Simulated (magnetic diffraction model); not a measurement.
# TmScCo₁₂P₇: what an assumed order does to the neutron pattern

Space group P-6 (no. 174), a = 8.7160 Å, c = 3.6040 Å.

| site | atom | x | y | z |
| --- | --- | --- | --- | --- |
| 1b | Tm | 0 | 0 | 1/2 |
| 3k | Co | 0.2033 | 0.4404 | 1/2 |
| 3j | Co | 0.4475 | 0.5174 | 0 |
| 3k | Co | 0.3983 | 0.2939 | 1/2 |
| 3j | Co | 0.9564 | 0.2320 | 0 |
| 1e | Sc | 2/3 | 1/3 | 0 |
| 3j | P | 0.2245 | 0.2664 | 0 |
| 3k | P | 0.6316 | 0.5511 | 1/2 |
| 1c | P | 1/3 | 2/3 | 0 |

The compound is invented for this exercise: a known structure type with other elements, its cell scaled to their sizes and not relaxed.

Only Tm is taken to order (form factors of Tm3+); orders and moment sizes are assumed, and not adapted to the symmetry. Radiation: neutrons of λ = 2.52 Å, 8° to 70°; isotropic B of 0.13 Å² (Tm), 0.15 Å² (Co), 0.18 Å² (Sc) and 0.22 Å² (P). The intensities are simulated: I ∝ L Σ (|F_N|² + |F_M⊥|²) for unpolarised neutrons, with F_M = 2.695 fm/μB × Σ f(s) S exp(2πi Q·r) exp(−B s²) at Q = H ± k (one set where k and −k are equivalent), only the part normal to Q counting and L = 1/(sin²θ cos θ). For collinear order S is the moment m, which repeats by lattice and centring translations R with the sign exp(−2πi k·R). Form factors are spin-only for 3d ions and dipole or tabulated for f ions, scattering lengths are Sears's of 1992, and absorption is left out. A label names one of the reflections at its angle. The strongest nuclear line in the range is 100, and lines under 0.2 are left out.

Assume the order k = (0 0 0), collinear moments along [120], 4.59 μB on Tm.

Predict the pattern, nuclear and magnetic parts apart.

```tsv
2θ (°)	index	nuclear	magnetic
19.22	(1 0 0)	10.0	14.8
33.61	(1 1 0)	5.3	4.8
39.01	(2 0 0)	2.1	3.5
40.93	(0 0 1)	1.7	2.1
45.59	(1 0 1)	1.9	9.3
52.42	(2 1 0)	9.4	3.9
53.96	(1 1 1)	10.4	5.8
57.82	(2 0 1)	29.4	4.8
60.10	(3 0 0)	16.6	1.5
68.56	(2 1 1)	100.0	6.3
```

The strongest magnetic line in the range is (1 0 0) at 19.22° (14.8). On top of the Lorentz factor, which all lines share, magnetic lines fade with angle because f falls: for Tm3+ it is 0.97, 0.87, 0.75 and 0.49 at sin θ/λ = 0.1, 0.2, 0.3 and 0.5 Å⁻¹, while nuclear lengths stay constant. The net moment is 4.59 μB a primitive cell.

[Logs are printed without paths, hosts, clocks, repeated set-up lines and the standing remarks that a program may print on its own settings, such as how far it seeks lower states.]
